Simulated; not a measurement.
# PbTe(001) slab, 2 layers: phonon inputs changed

Aim: a phonon run on PbTe(001) slab, 2 layers at the usual settings, then tests of other inputs against it.

Program: an electronic-structure code. Level of theory: DFT LDA, scalar-relativistic, plane waves, PAW; PAW set soft_1. Results are calculated unless marked as measured.

This is a report of a sequence of runs, with most program output left out.

In doubt: the program warns that the response may not be converged on this k-mesh (step 2), which bears on dielectric and field responses.

## Step 1: The starting structure

The cell holds 4 atoms: 2 Pb and 2 Te. Its edges and angles: a = 4.509 Å, b = 4.509 Å, c = 30.260 Å, α = 90.0°, β = 90.0°, γ = 90.0°. Vacuum lies along c.

## Step 2: Linear response at the zone centre

The cell comes from relaxations at this level that are not shown. The zone centre comes first: it holds the modes that light can see, as far as symmetry allows. The response to a homogeneous field gives the Born charges and the dielectric tensor.

The input, input.yaml:

```yaml
crystal:
  lattice:
    - [3.1883516062, 3.1883516062, 0.0]
    - [-3.1883516062, 3.1883516062, 0.0]
    - [0.0, 0.0, 30.25999444]
  atoms:
    - { symbol: Pb, position: [0.0, 0.0, 0.2243523221] }
    - { symbol: Pb, position: [0.5, 0.5, 0.3119993957] }
    - { symbol: Te, position: [0.5, 0.5, 0.2138542847] }
    - { symbol: Te, position: [0.0, 0.0, 0.3224974331] }
  periodic: [true, true, false]
kpoints:
  mp_grid: { grid: [8, 8, 1] }
hamiltonian:
  xc: lda
  pseudopotentials: { kind: paw, paw: { folder: soft_1 }, xc_functional: pbe }
scf:
  occupations: { method: fixed }
output:
  eigenvalues: true
phonons:
  method: dfpt
  dielectric: true
```

Run with:

```bash
> dft run input.yaml --threads 4 --pin off --max-ram 16384MiB --backend cpu --events-out ev --progress --plain --runs-dir out
```

It took 3.9 min on 4 threads of Arm Neoverse V1, shared host; peak memory 2.6 GiB.

Numbers from this step:

| Quantity | Value |
| --- | --- |
| gap on the k-mesh | 1.297 eV |
| sum-rule residual before enforcement | 3.98e-4 eV/Å² |
| miss of the charge sum rule | 0.02295 e |
| estimated error of the dielectric tensor | 0.1503 |
| estimated error of the Born charges | 0.3664 e |
| point group | 4/mmm |
| area per atom | 5.083 Å² |
| highest optical mode at the zone centre (no LO-TO term) | 133.3 cm⁻¹ |
| lowest optical zone-centre mode | 34.36 cm⁻¹ |
| largest Born charge (third of the trace) | 3.966 e |

Without the LO-TO term. Patterns of degenerate modes are one choice out of their space. The modes at Γ (shares of kinetic energy by element, %):

```csv
mode,frequency (cm⁻¹),symmetry,Pb %,Te %
1,0.0,acoustic,62,38
2,0.0,acoustic,62,38
3,0.0,acoustic,62,38
4,34.4,Eg,83,17
5,34.4,Eg,83,17
6,45.2,A1g,60,40
7,51.4,Eu,38,62
8,51.4,Eu,38,62
9,79.7,Eg,17,83
10,79.7,Eg,17,83
11,114.2,A1g,40,60
12,133.3,A2u,38,62
```

Displacements in mode 4 (34.4 cm⁻¹), the largest set to 1:
```
Pb1 -1.00  0.00  0.00
Pb2  1.00  0.00  0.00
Te3 -0.59  0.00  0.00
Te4  0.59  0.00  0.00
```

Displacements in mode 11 (114.2 cm⁻¹), the largest set to 1:
```
Pb1  0.00  0.00  0.64
Pb2  0.00  0.00 -0.64
Te3  0.00  0.00  1.00
Te4  0.00  0.00 -1.00
```

Before it was imposed, the acoustic sum rule was missed by 4.0e-4 eV/Å² and the charge sum rule by 0.023 e. Small misses are needed for a sound result but don't prove that mesh and cutoff are converged. The lowest optical mode is real, 34.4 cm⁻¹.

## Step 3: The dispersion

Stability and thermal properties need the whole zone. Linear response on a 4×4×1 q mesh gives force constants as far as a supercell of that size would.

Edit input.yaml of step 2 so:

```diff
@@ -22,2 +22,7 @@
   method: dfpt
-  dielectric: true
+  dielectric: false
+  qmesh: [4, 4, 1]
+  temperatures: { t_max: 1000, t_step: 50 }
+  qpath:
+    path: [[0.0, 0.0, 0.0], [0.0, 0.5, 0.0], [0.5, 0.5, 0.0], [0.0, 0.0, 0.0]]
+    npoints: 10
```

The job ended after 22 min (4 threads; peak memory 3.5 GiB).

This step gave:

```
sum-rule residual before enforcement                    : 3.40e-4 eV/Å²
lowest frequency on the path                            : 0 cm⁻¹
highest frequency on the path or at a solved wavevector : 133.3 cm⁻¹
mean frequency                                          : 72.7 cm⁻¹
lowest mode on the q mesh (acoustic modes at Γ apart)   : 15.09 cm⁻¹
zero-point energy per atom                              : 13.5 meV
heat capacity at 300 K                                  : 24.61 J/(mol atoms K)
vibrational entropy at 300 K                            : 55.02 J/(mol atoms K)
```

Frequencies (cm⁻¹) solved at each irreducible wavevector; negative means imaginary. Frequencies by wavevector, by row:

```csv
q in reciprocal lattice units,star,mode 1,mode 2,mode 3,mode 4,mode 10,mode 11,mode 12
0 0 0,1,0,0,0,34.4,79.7,114.2,133.3
0 0.25 0,4,15.1,38,38.3,46.8,115.4,119.2,130.1
0 -0.5 0,2,30.7,30.7,56.6,56.6,106,124.4,124.4
0.25 0.25 0,4,19.9,23.9,38.7,41.5,102.2,118.7,126.7
0.25 -0.5 0,4,28.6,28.6,45.9,45.9,97.7,122.8,122.8
-0.5 -0.5 0,1,27.8,27.8,30.5,30.5,83.7,120.2,120.2
```

Symmetry leaves 6 wavevectors to solve. The lowest mode among them, the acoustic zeros apart, lies at q = (0, 0.25, 0) and is real, 15.1 cm⁻¹.

## Step 4: Test: finite displacements in a 3×3×3 supercell

The change under test: finite displacements in a 3×3×3 supercell. Against the base run the input also has a cap on SCF iterations.

This step: DFT LDA, scalar-relativistic, plane waves, PAW.

Edit input.yaml of step 3 so:

```diff
@@ -18,2 +18,3 @@
   occupations: { method: fixed }
+  max_iter: 80
 output:
@@ -21,5 +22,4 @@
 phonons:
-  method: dfpt
-  dielectric: false
-  qmesh: [4, 4, 1]
+  method: fd
+  supercell: [3, 3, 3]
   temperatures: { t_max: 1000, t_step: 50 }
@@ -28 +28,2 @@
     npoints: 10
+  dielectric: false
```

The job ended after 0.03 s (4 threads; peak memory 0.034 GiB).

The input was rejected at the start.

The program's message: “Error: 2 input errors — fix all and re-run
  1. invalid value for `phonons.supercell`: axis 0: the count 3 must divide kpoints.mp_grid.grid dimension 8 — the displaced supercells solve the k-mesh fold …”

The fault put into the input: a supercell that doesn't divide the k mesh.

## Step 5: Test: listed wavevectors

The change under test: listed wavevectors. Wavevectors can be solved one by one, with no interpolation.

This step: DFT LDA, scalar-relativistic, plane waves, PAW; PAW set soft_1.

input.yaml, the sections that differ from step 4:

```yaml
scf:
  occupations: { method: fixed }
phonons:
  method: dfpt
  qpoints: [[0.5, 0, 0], [0.5, 0.5, 0], [0.25, 0, 0]]
# crystal, kpoints, hamiltonian, output: as in step 4
```

Run time: 12 min. Hardware: 4 threads; peak memory 3.5 GiB; 46 min of CPU time.

Frequencies (cm⁻¹) solved at each listed wavevector; negative means imaginary. Points related by symmetry give equal rows. Frequencies by wavevector, by row:

```csv
q in reciprocal lattice units,mode 1,mode 2,mode 3,mode 4,mode 10,mode 11,mode 12
0.5 0 0,30.7,30.7,56.6,56.6,106,124.4,124.4
0.5 0.5 0,27.8,27.8,30.5,30.5,83.7,120.2,120.2
0.25 0 0,15.1,38,38.3,46.8,115.4,119.2,130.1
```

Without the LO-TO term. Patterns of degenerate modes are one choice out of their space. The modes at Γ (shares of kinetic energy by element, %):

(Unchanged from step 2.)

Solved one by one, the lowest modes are 30.7 cm⁻¹ at q = (0.5, 0, 0), 27.8 cm⁻¹ at q = (0.5, 0.5, 0) and 15.1 cm⁻¹ at q = (0.25, 0, 0).

## Step 6: What came out

```yaml
highest_optical_mode_at_the_zone_centre_no_lo_to_term_base: 133 cm⁻¹
lowest_optical_zone_centre_mode_base: 34.4 cm⁻¹
highest_optical_mode_at_the_zone_centre_no_lo_to_term_listed_wavevectors: 133 cm⁻¹
lowest_optical_zone_centre_mode_listed_wavevectors: 34.4 cm⁻¹
```

In words: With finite displacements in a 3×3×3 supercell the run was refused at the start: a supercell that doesn't divide the k mesh. Solved one by one, the lowest modes are 30.7 cm⁻¹ at q = (0.5, 0, 0), 27.8 cm⁻¹ at q = (0.5, 0.5, 0) and 15.1 cm⁻¹ at q = (0.25, 0, 0). In a sheet or slab the interpolated bending branch near Γ is rough, since the rotational sum rule isn't imposed. The interpolation holds no dipole term, so the longitudinal optical branches lack the steep rise from Γ that a polar sheet shows. Dielectric tensors refer to the cell with its vacuum. In at least one run the field response is not settled by the k meshes in reach, so its dielectric tensor, Born charges and longitudinal modes are rough. Spin-orbit coupling is left out, which can matter for the heavy elements here. The PAW files were made for PBE and serve the other functionals too. The starting cell was built on a prototype and not taken from a measurement. These are harmonic frequencies at zero temperature: anharmonic shifts, linewidths and thermal expansion are left out.

[Logs are printed without paths, hosts, clocks, repeated set-up lines and the standing remarks that a program may print on its own settings, such as how far it seeks lower states.]

[Hosts, paths, dates, database ids (printed as entryN), source tags and the programs' standing remarks are cut or masked in the printed files.]
